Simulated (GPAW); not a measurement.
An input for GPAW 26.7.0 (HfS2 (1T monolayer)):

```python
import json
import numpy as np
from gpaw.mpi import world
from gpaw.response.g0w0 import G0W0

gw = G0W0('full.gpw',
    filename='gw',
    kpts=[0, 9],
    bands=(10, 14),
    ecut=48,
    nbands=118,
    truncation='2D',
    integrate_gamma='sphere',
    q0_correction=True,
    frequencies={'type': 'nonlinear', 'domega0': 0.15, 'omega2': 15.0},
    eta=0.1,
    nblocksmax=True)
gw.calculate()
res = {mode: {k: v for k, v in r.items() if k != 'sigma_eskwn'}
       for mode, r in gw.all_results.items()}

if world.rank == 0:
    with open('result.json', 'w') as f:
        json.dump(res, f, default=lambda x: x.tolist())
```

```sh
mpirun -n 4 gpaw python run.py
```

The stored states that it reads are on a 9×9×1 mesh. The cell holds 3 atoms: 1 Hf and 2 S. Its edges and angles: a = 3.565 Å, b = 3.565 Å, c = 14.300 Å, α = 90.0°, β = 90.0°, γ = 120.0°. Vacuum lies along c.

Question: How long will it take on 4 MPI ranks of Arm Neoverse V1, shared host, and how much memory?

It took 2.4 min; on shared hardware allow 73 s to 4.9 min. Peak host memory was 1.9 GiB.

The screening grows as filled bands × empty bands × pairs of k points, times the square of the screening basis for the matrix.

[Paths, hosts, dates, memory and timing lines, banners, echoed tables and standing remarks are left out of the program output.]

[Logs are printed without paths, hosts, clocks, repeated set-up lines and the standing remarks that a program may print on its own settings, such as how far it seeks lower states.]

[Runs of the session that timed out or met a known fault of the program may be left out.]

[Hosts, paths, dates, database ids (printed as entryN), source tags and the programs' standing remarks are cut or masked in the printed files.]
